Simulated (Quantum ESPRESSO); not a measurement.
**Strain and the band edges of Rb3TeBr (invented, antiperovskite type)**

Wanted: volume and shear deformation potentials of Rb3TeBr (invented, antiperovskite type), with elastic constants from the same runs. The cell was relaxed beforehand at this level; its volume lies 20.5 % under that of the starting entry.

Main program and level: Quantum ESPRESSO 7.5; DFT PBE, scalar-relativistic, plane waves, GBRV ultrasoft pseudopotentials.

## Step 1: Starting point

Symmetry: Pm-3m, No. 221, cubic system. Conventional cell: a = 6.912 Å, b = 6.912 Å, c = 6.912 Å, α = 90.00°, β = 90.00°, γ = 90.00°. Nearest to Br lie 12 Rb at 4.89 Å. Te has 6 Rb at 3.46 Å nearest. Nearest to Rb lie 2 Te at 3.46 Å. Farther neighbours and most contacts between anions are not listed.

## Step 2: Ground state

The self-consistent density of the unstrained cell, on which its band runs build.

scf.in reads:

```
 &control
    calculation='scf',
    prefix='x',
    outdir='./tmp',
    pseudo_dir='./pseudo',
    tprnfor=.true.,
    tstress=.true.,
 /
 &system
    ibrav=0,
    nat=5,
    ntyp=3,
    ecutwfc=40.0,
    ecutrho=240.0,
    occupations='fixed',
    nbnd=22,
 /
 &electrons
    conv_thr=1.0d-12,
    mixing_beta=0.7,
    electron_maxstep=100,
 /
ATOMIC_SPECIES
 Br     79.9040  Br.upf
 Te    127.6000  Te.upf
 Rb     85.4678  Rb.upf
CELL_PARAMETERS angstrom
     6.912070083    0.000000000    0.000000000
     0.000000000    6.912070083    0.000000000
     0.000000000    0.000000000    6.912070083
ATOMIC_POSITIONS crystal
 Br     0.000000000   0.000000000   0.000000000
 Te     0.500000000   0.500000000   0.500000000
 Rb     0.500000000   0.500000000   0.000000000
 Rb     0.500000000   0.000000000   0.500000000
 Rb     0.000000000   0.500000000   0.500000000
K_POINTS automatic
 4 4 4 0 0 0
```

Launch:

```bash
$ OMP_NUM_THREADS=1 mpirun -n 4 pw.x -nk 4 -in scf.in > scf.out
```

The log of the run:

```text
Program PWSCF v.7.5

     This program is part of the open-source Quantum ESPRESSO suite
     for quantum simulation of materials; please cite
         "P. Giannozzi et al., J. Phys.:Condens. Matter 21 395502 (2009);
         "P. Giannozzi et al., J. Phys.:Condens. Matter 29 465901 (2017);
         "P. Giannozzi et al., J. Chem. Phys. 152 154105 (2020);
     in publications or presentations arising from this work. More details at

     Message from routine setup:
[...]
Total force =     0.000000     Total SCF correction =     0.000000

     Computing stress (Cartesian axis) and pressure

     negative rho (up, down):  2.211E-01 0.000E+00
          total   stress  (Ry/bohr**3)                   (kbar)     P=        0.01
[...]
0.00000000   0.00000008   0.00000000            0.00        0.01        0.00
   0.00000000   0.00000000   0.00000008            0.00        0.00        0.01

     Writing all to output data dir ./tmp/x.save/ :
     XML data file, charge density, pseudopotentials, collected wavefunctions

   JOB DONE.
[key lines of the parts left out:]
!    total energy              =    -233.20904970 Ry
convergence has been achieved in  16 iterations
```

Elapsed: 31 s, on 4 MPI ranks of Intel Xeon Platinum 8488C (Sapphire Rapids), shared host; peak memory 0.25 GiB; 2.1 min of CPU time.

This step gave:

```yaml
free_energy: -3172.9708 eV
energy_per_atom: -634.5942 eV
volume_per_atom: 66.05 Å³
pressure: 0.001 GPa
gap_on_the_ground_state_mesh: 1.574 eV
```

At this level the gap is 1.57 eV on the k-mesh of the self-consistent run, which can miss the band edges.

## Step 3: Curvature at the band edges

Central differences along 13 directions give the curvature at each extremum. Two step lengths are used, which the caption names.

bands.in reads:

```
 &control
  verbosity = 'high'
    calculation='bands',
    prefix='x',
    outdir='./tmp',
    pseudo_dir='./pseudo',
 /
 &system
  nbnd = 31
    ibrav=0,
    nat=5,
    ntyp=3,
    ecutwfc=40.0,
    ecutrho=240.0,
    occupations='fixed',
 /
 &electrons
  diago_full_acc = .true.
  diago_thr_init = 1.0d-9
    conv_thr=1.0d-12,
    mixing_beta=0.7,
    electron_maxstep=100,
 /
ATOMIC_SPECIES
 Br     79.9040  Br.upf
 Te    127.6000  Te.upf
 Rb     85.4678  Rb.upf
CELL_PARAMETERS angstrom
     6.912070083    0.000000000    0.000000000
     0.000000000    6.912070083    0.000000000
     0.000000000    0.000000000    6.912070083
ATOMIC_POSITIONS crystal
 Br     0.000000000   0.000000000   0.000000000
 Te     0.500000000   0.500000000   0.500000000
 Rb     0.500000000   0.500000000   0.000000000
 Rb     0.500000000   0.000000000   0.500000000
 Rb     0.000000000   0.500000000   0.500000000
K_POINTS crystal
 106
   0.000000000  0.000000000  0.000000000 1
   0.008800721  0.000000000  0.000000000 1
   0.000000000  0.008800721  0.000000000 1
   0.000000000  0.000000000  0.008800721 1
   0.006223049  0.006223049  0.000000000 1
   0.006223049 -0.006223049  0.000000000 1
   0.006223049  0.000000000  0.006223049 1
   0.006223049  0.000000000 -0.006223049 1
      [... 98 more points cut here ...]
```

Launch:

```bash
$ OMP_NUM_THREADS=1 mpirun -n 4 pw.x -nk 4 -in bands.in > bands.out
```

The log of the run:

```text
[banner, memory and clock lines left out]
Program PWSCF v.7.5

     Atomic positions and unit cell read from directory:
     ./tmp/x.save/

     Message from routine setup:
     using ibrav=0 with symmetry is DISCOURAGED, use correct ibrav instead

     G-vector sticks info

     bravais-lattice index     =            0
     lattice parameter (alat)  =      13.0619  a.u.
     unit-cell volume          =    2228.5429 (a.u.)^3
     number of atoms/cell      =            5
     number of atomic types    =            3
     number of electrons       =        40.00
[...]
4.8310   4.8310   6.8254   6.8287   6.8287   7.0996   7.1014

          k = 0.0000 0.0000 0.0088 (  9495 PWs)   bands (ev):

[...]
4.8310   4.8310   6.8254   6.8287   6.8287   7.1005   7.1023

     [... levels at further points cut ...]
          k = 0.0191-0.0191-0.0191 (  9531 PWs)   bands (ev):

[...]
-10.2506 -10.2504 -10.1128 -10.1114 -10.1114  -7.8998  -0.3462  -0.3462
    -0.3462   0.8469   0.8483   0.8483   2.4337   4.3329   4.3329   4.8331
     4.8331   4.8347   6.7955   6.8203   6.8203   7.0956   7.1060

     XML data file, pseudopotentials, collected wavefunctions
```

Run time: 2.3 min. Hardware: 4 MPI ranks; peak memory 0.19 GiB; 9.1 min of CPU time.

Numbers from this step:

- gap: 1.574 eV
- least direct gap at the extrema: 1.574 eV

Principal masses from central differences at 0.008 and 0.03 1/Å; none where several bands meet, where no mass tensor could be fitted or where the gap at the point is too small for a parabola; 0.04 and 0.08 1/Å away from Γ, extrapolated to zero step, since the plane-wave count jumps with k. Band extrema:

```
      band  point  k1  k2  k3  valleys in the zone  degeneracy  E - E_VBM (eV)  direct gap there (eV)  m1 (m_e)  m2 (m_e)  m3 (m_e)  DOS mass of one valley (m_e)  conductivity mass (m_e)  non-parabolicity (1/eV)
conduction      Γ   0   0   0                    1           1           1.574                  1.574     0.407     0.407     0.407                         0.407                    0.407                        -
   valence      Γ   0   0   0                    1           3               0                  1.574         -         -         -                             -                        -                        -
```

The refined gap is 1.574 eV, within a few meV of the value on the ground-state mesh. The valence top is threefold here, which spin–orbit coupling would split.

## Step 4: Ground state of the strained cell: uniform, +1 %

Uniform scaling of the cell gives the volume potentials and the stiffness against it.

The cell differs from the one that the last finished run ended in (a 6.912 → 6.981 Å, b 6.912 → 6.981 Å, c 6.912 → 6.981 Å).

scf.in: that of step 2 with these lines changed.

```diff
@@ -18,3 +18,3 @@
  &electrons
-    conv_thr=1.0d-12,
+    conv_thr=1.0d-10,
     mixing_beta=0.7,
@@ -27,5 +27,5 @@
 CELL_PARAMETERS angstrom
-     6.912070083    0.000000000    0.000000000
-     0.000000000    6.912070083    0.000000000
-     0.000000000    0.000000000    6.912070083
+     6.981190784    0.000000000    0.000000000
+     0.000000000    6.981190784    0.000000000
+     0.000000000    0.000000000    6.981190784
 ATOMIC_POSITIONS crystal
```

Launch:

```bash
$ OMP_NUM_THREADS=1 mpirun -n 4 pw.x -nk 4 -in scf.in > scf.out
```

The log of the run:

```text
[banner, memory and clock lines left out]
Program PWSCF v.7.5

     Message from routine setup:
     using ibrav=0 with symmetry is DISCOURAGED, use correct ibrav instead

     G-vector sticks info

     bravais-lattice index     =            0
     lattice parameter (alat)  =      13.1925  a.u.
     unit-cell volume          =    2296.0700 (a.u.)^3
     number of atoms/cell      =            5
     number of atomic types    =            3
     number of electrons       =        40.00
[...]
atom    5 type  3   force =     0.00000000    0.00000000    0.00000000

     Total force =     0.000000     Total SCF correction =     0.000000

     Computing stress (Cartesian axis) and pressure

     negative rho (up, down):  2.220E-01 0.000E+00
          total   stress  (Ry/bohr**3)                   (kbar)     P=       -2.07
[...]
0.00000000  -0.00001409   0.00000000            0.00       -2.07        0.00
   0.00000000   0.00000000  -0.00001409            0.00        0.00       -2.07

     XML data file, charge density, pseudopotentials, collected wavefunctions
[key lines of the parts left out:]
!    total energy              =    -233.20857217 Ry
convergence has been achieved in  13 iterations
```

Run time: 27 s. Hardware: 4 MPI ranks; peak memory 0.25 GiB.

The run ends at a pressure of -0.21 GPa.

## Step 5: Strained cell: uniform, +1 %

The levels at the band extrema in this cell.

bands.in reads:

```
 &control
  verbosity = 'high'
    calculation='bands',
    prefix='x',
    outdir='./tmp',
    pseudo_dir='./pseudo',
 /
 &system
  nbnd = 29
    ibrav=0,
    nat=5,
    ntyp=3,
    ecutwfc=40.0,
    ecutrho=240.0,
    occupations='fixed',
 /
 &electrons
  diago_full_acc = .true.
  diago_thr_init = 1.0d-9
    conv_thr=1.0d-10,
    mixing_beta=0.7,
    electron_maxstep=100,
 /
ATOMIC_SPECIES
 Br     79.9040  Br.upf
 Te    127.6000  Te.upf
 Rb     85.4678  Rb.upf
CELL_PARAMETERS angstrom
     6.981190784    0.000000000    0.000000000
     0.000000000    6.981190784    0.000000000
     0.000000000    0.000000000    6.981190784
ATOMIC_POSITIONS crystal
 Br     0.000000000   0.000000000   0.000000000
 Te     0.500000000   0.500000000   0.500000000
 Rb     0.500000000   0.500000000   0.000000000
 Rb     0.500000000   0.000000000   0.500000000
 Rb     0.000000000   0.500000000   0.500000000
K_POINTS crystal
 2
   0.000000000  0.000000000  0.000000000 1
   0.000000000  0.000000000  0.000000000 1
```

Launch:

```bash
$ OMP_NUM_THREADS=1 mpirun -n 4 pw.x -nk 4 -in bands.in > bands.out
```

The log of the run:

```text
[banner, memory and clock lines left out]
Program PWSCF v.7.5

     Atomic positions and unit cell read from directory:
     ./tmp/x.save/

     Message from routine setup:
     using ibrav=0 with symmetry is DISCOURAGED, use correct ibrav instead

     Message from routine divide_et_impera:
     suboptimal parallelization: some nodes have no k-points

     G-vector sticks info

     bravais-lattice index     =            0
     lattice parameter (alat)  =      13.1925  a.u.
     unit-cell volume          =    2296.0700 (a.u.)^3
     number of atoms/cell      =            5
[...]
-26.2935 -26.2876 -26.2876 -12.1817 -10.4614 -10.4614 -10.4614 -10.4359
   -10.4359 -10.4359 -10.2913 -10.2913 -10.2913  -8.0144  -0.4355  -0.4355
    -0.4355   0.6974   0.6974   0.6974   2.2791   4.1764   4.1764   4.7010
     4.7010   4.7010   6.5873   6.5873   6.5873

          k = 0.0000 0.0000 0.0000 (  9795 PWs)   bands (ev):

   -26.2935 -26.2876 -26.2876 -12.1817 -10.4614 -10.4614 -10.4614 -10.4359
   -10.4359 -10.4359 -10.2913 -10.2913 -10.2913  -8.0144  -0.4355  -0.4355
    -0.4355   0.6974   0.6974   0.6974   2.2791   4.1764   4.1764   4.7010
     4.7010   4.7010   6.5873   6.5873   6.5873

     XML data file, pseudopotentials, collected wavefunctions
```

Run time: 6 s. Hardware: 4 MPI ranks; peak memory 0.19 GiB; 23 s of CPU time.

From the highest filled level of the list; bands 1 to 20 are filled. Levels at the listed points:

| k1 | k2 | k3 | band 18 (eV) | band 19 (eV) | band 20 (eV) | band 21 (eV) | band 22 (eV) | band 23 (eV) |
| --- | --- | --- | --- | --- | --- | --- | --- | --- |
| 0 | 0 | 0 | 0 | 0 | 0 | 1.582 | 3.479 | 3.479 |
| 0 | 0 | 0 | 0 | 0 | 0 | 1.582 | 3.479 | 3.479 |

## Step 6: Ground state of the strained cell: uniform, -1 %

The same strain reversed: the difference of the two runs gives the linear term.

The cell differs from the one that the last finished run ended in (a 6.981 → 6.843 Å, b 6.981 → 6.843 Å, c 6.981 → 6.843 Å).

scf.in: that of step 4 with these lines changed.

```diff
@@ -27,5 +27,5 @@
 CELL_PARAMETERS angstrom
-     6.981190784    0.000000000    0.000000000
-     0.000000000    6.981190784    0.000000000
-     0.000000000    0.000000000    6.981190784
+     6.842949382    0.000000000    0.000000000
+     0.000000000    6.842949382    0.000000000
+     0.000000000    0.000000000    6.842949382
 ATOMIC_POSITIONS crystal
```

Launch:

```bash
$ OMP_NUM_THREADS=1 mpirun -n 4 pw.x -nk 4 -in scf.in > scf.out
```

The log of the run:

```text
[banner, memory and clock lines left out]
Program PWSCF v.7.5

     Message from routine setup:
     using ibrav=0 with symmetry is DISCOURAGED, use correct ibrav instead

     G-vector sticks info

     bravais-lattice index     =            0
     lattice parameter (alat)  =      12.9313  a.u.
     unit-cell volume          =    2162.3530 (a.u.)^3
     number of atoms/cell      =            5
     number of atomic types    =            3
     number of electrons       =        40.00
[...]
atom    5 type  3   force =     0.00000000    0.00000000    0.00000000

     Total force =     0.000000     Total SCF correction =     0.000000

     Computing stress (Cartesian axis) and pressure

     negative rho (up, down):  2.157E-01 0.000E+00
          total   stress  (Ry/bohr**3)                   (kbar)     P=        2.42
[...]
0.00000000   0.00001643   0.00000000            0.00        2.42        0.00
   0.00000000   0.00000000   0.00001643            0.00        0.00        2.42

     XML data file, charge density, pseudopotentials, collected wavefunctions
[key lines of the parts left out:]
!    total energy              =    -233.20851087 Ry
convergence has been achieved in  12 iterations
```

Run time: 23 s. Hardware: 4 MPI ranks; peak memory 0.24 GiB.

The run ends at a pressure of 0.24 GPa.

## Step 7: Strained cell: uniform, -1 %

bands.in: that of step 5 with these lines changed.

```diff
@@ -28,5 +28,5 @@
 CELL_PARAMETERS angstrom
-     6.981190784    0.000000000    0.000000000
-     0.000000000    6.981190784    0.000000000
-     0.000000000    0.000000000    6.981190784
+     6.842949382    0.000000000    0.000000000
+     0.000000000    6.842949382    0.000000000
+     0.000000000    0.000000000    6.842949382
 ATOMIC_POSITIONS crystal
```

Launch:

```bash
$ OMP_NUM_THREADS=1 mpirun -n 4 pw.x -nk 4 -in bands.in > bands.out
```

The log of the run:

```text
[banner, memory and clock lines left out]
Program PWSCF v.7.5

     Atomic positions and unit cell read from directory:
     ./tmp/x.save/

     Message from routine setup:
     using ibrav=0 with symmetry is DISCOURAGED, use correct ibrav instead

     Message from routine divide_et_impera:
     suboptimal parallelization: some nodes have no k-points

     G-vector sticks info

     bravais-lattice index     =            0
     lattice parameter (alat)  =      12.9313  a.u.
     unit-cell volume          =    2162.3530 (a.u.)^3
     number of atoms/cell      =            5
[...]
-25.9130 -25.9050 -25.9050 -12.0002 -10.0967 -10.0967 -10.0967 -10.0593
   -10.0593 -10.0593  -9.9262  -9.9262  -9.9262  -7.7836  -0.2514  -0.2514
    -0.2514   1.0157   1.0157   1.0157   2.5778   4.4866   4.4866   4.9650
     4.9650   4.9650   7.0804   7.0804   7.0804

          k = 0.0000 0.0000 0.0000 (  9171 PWs)   bands (ev):

   -25.9130 -25.9050 -25.9050 -12.0002 -10.0967 -10.0967 -10.0967 -10.0593
   -10.0593 -10.0593  -9.9262  -9.9262  -9.9262  -7.7836  -0.2514  -0.2514
    -0.2514   1.0157   1.0157   1.0157   2.5778   4.4866   4.4866   4.9650
     4.9650   4.9650   7.0804   7.0804   7.0804

     XML data file, pseudopotentials, collected wavefunctions
```

Run time: 5.6 s. Hardware: 4 MPI ranks; peak memory 0.18 GiB; 21 s of CPU time.

From the highest filled level of the list; bands 1 to 20 are filled. Levels at the listed points:

```csv
k1,k2,k3,band 18 (eV),band 19 (eV),band 20 (eV),band 21 (eV),band 22 (eV),band 23 (eV)
0,0,0,0,0,0,1.562,3.471,3.471
0,0,0,0,0,0,1.562,3.471,3.471
```

## Step 8: Ground state of the strained cell: along z, +1 %

A stretch along z lowers the symmetry: it can split degenerate edges and shift valleys on the z axis against those on x and y.

The cell differs from the one that the last finished run ended in (a 6.843 → 6.912 Å, b 6.843 → 6.912 Å, c 6.843 → 6.981 Å).

scf.in: that of step 6 with these lines changed.

```diff
@@ -27,5 +27,5 @@
 CELL_PARAMETERS angstrom
-     6.842949382    0.000000000    0.000000000
-     0.000000000    6.842949382    0.000000000
-     0.000000000    0.000000000    6.842949382
+     6.912070083    0.000000000    0.000000000
+     0.000000000    6.912070083    0.000000000
+     0.000000000    0.000000000    6.981190784
 ATOMIC_POSITIONS crystal
```

Launch:

```bash
$ OMP_NUM_THREADS=1 mpirun -n 4 pw.x -nk 4 -in scf.in > scf.out
```

The log of the run:

```text
[banner, memory and clock lines left out]
Program PWSCF v.7.5

     Message from routine setup:
     using ibrav=0 with symmetry is DISCOURAGED, use correct ibrav instead

     G-vector sticks info

     bravais-lattice index     =            0
     lattice parameter (alat)  =      13.0619  a.u.
     unit-cell volume          =    2250.8283 (a.u.)^3
     number of atoms/cell      =            5
     number of atomic types    =            3
     number of electrons       =        40.00
[...]
atom    5 type  3   force =     0.00000000    0.00000000    0.00000000

     Total force =     0.000000     Total SCF correction =     0.000000

     Computing stress (Cartesian axis) and pressure

     negative rho (up, down):  2.214E-01 0.000E+00
          total   stress  (Ry/bohr**3)                   (kbar)     P=       -0.70
[...]
0.00000000  -0.00000047   0.00000000            0.00       -0.07        0.00
   0.00000000   0.00000000  -0.00001325            0.00        0.00       -1.95

     XML data file, charge density, pseudopotentials, collected wavefunctions
[key lines of the parts left out:]
!    total energy              =    -233.20890399 Ry
convergence has been achieved in  13 iterations
```

Wall time 34 s (4 MPI ranks); peak memory 0.25 GiB.

The run ends at a pressure of -0.07 GPa.

## Step 9: Strained cell: along z, +1 %

bands.in: that of step 7 with these lines changed.

```diff
@@ -28,5 +28,5 @@
 CELL_PARAMETERS angstrom
-     6.842949382    0.000000000    0.000000000
-     0.000000000    6.842949382    0.000000000
-     0.000000000    0.000000000    6.842949382
+     6.912070083    0.000000000    0.000000000
+     0.000000000    6.912070083    0.000000000
+     0.000000000    0.000000000    6.981190784
 ATOMIC_POSITIONS crystal
```

Launch:

```bash
$ OMP_NUM_THREADS=1 mpirun -n 4 pw.x -nk 4 -in bands.in > bands.out
```

The log of the run:

```text
[banner, memory and clock lines left out]
Program PWSCF v.7.5

     Atomic positions and unit cell read from directory:
     ./tmp/x.save/

     Message from routine setup:
     using ibrav=0 with symmetry is DISCOURAGED, use correct ibrav instead

     Message from routine divide_et_impera:
     suboptimal parallelization: some nodes have no k-points

     G-vector sticks info

     bravais-lattice index     =            0
     lattice parameter (alat)  =      13.0619  a.u.
     unit-cell volume          =    2250.8283 (a.u.)^3
     number of atoms/cell      =            5
[...]
-26.1901 -26.1540 -26.1496 -12.1231 -10.3526 -10.3526 -10.3331 -10.3128
   -10.3128 -10.3004 -10.1890 -10.1627 -10.1627  -7.9399  -0.3782  -0.3751
    -0.3751   0.7801   0.8095   0.8095   2.3760   4.2571   4.2988   4.7847
     4.7847   4.7924   6.7170   6.7628   6.7628

          k = 0.0000 0.0000 0.0000 (  9643 PWs)   bands (ev):

   -26.1901 -26.1540 -26.1496 -12.1231 -10.3526 -10.3526 -10.3331 -10.3128
   -10.3128 -10.3004 -10.1890 -10.1627 -10.1627  -7.9399  -0.3782  -0.3751
    -0.3751   0.7801   0.8095   0.8095   2.3760   4.2571   4.2988   4.7847
     4.7847   4.7924   6.7170   6.7628   6.7628

     XML data file, pseudopotentials, collected wavefunctions
```

It took 6 s on 4 MPI ranks; peak memory 0.19 GiB; 23 s of CPU time.

From the highest filled level of the list; bands 1 to 20 are filled. Levels at the listed points:

| k1 | k2 | k3 | band 18 (eV) | band 19 (eV) | band 20 (eV) | band 21 (eV) | band 22 (eV) | band 23 (eV) |
| --- | --- | --- | --- | --- | --- | --- | --- | --- |
| 0 | 0 | 0 | -0.0294 | 0 | 0 | 1.566 | 3.447 | 3.489 |
| 0 | 0 | 0 | -0.0294 | 0 | 0 | 1.566 | 3.447 | 3.489 |

(Part 1 of 2 ends here.)

[Launcher and loader lines and one remark on files are left out of these logs.]

[Logs are printed without paths, hosts, clocks, repeated set-up lines and the standing remarks that a program may print on its own settings, such as how far it seeks lower states.]

[Hosts, paths, dates, database ids (printed as entryN), source tags and the programs' standing remarks are cut or masked in the printed files.]
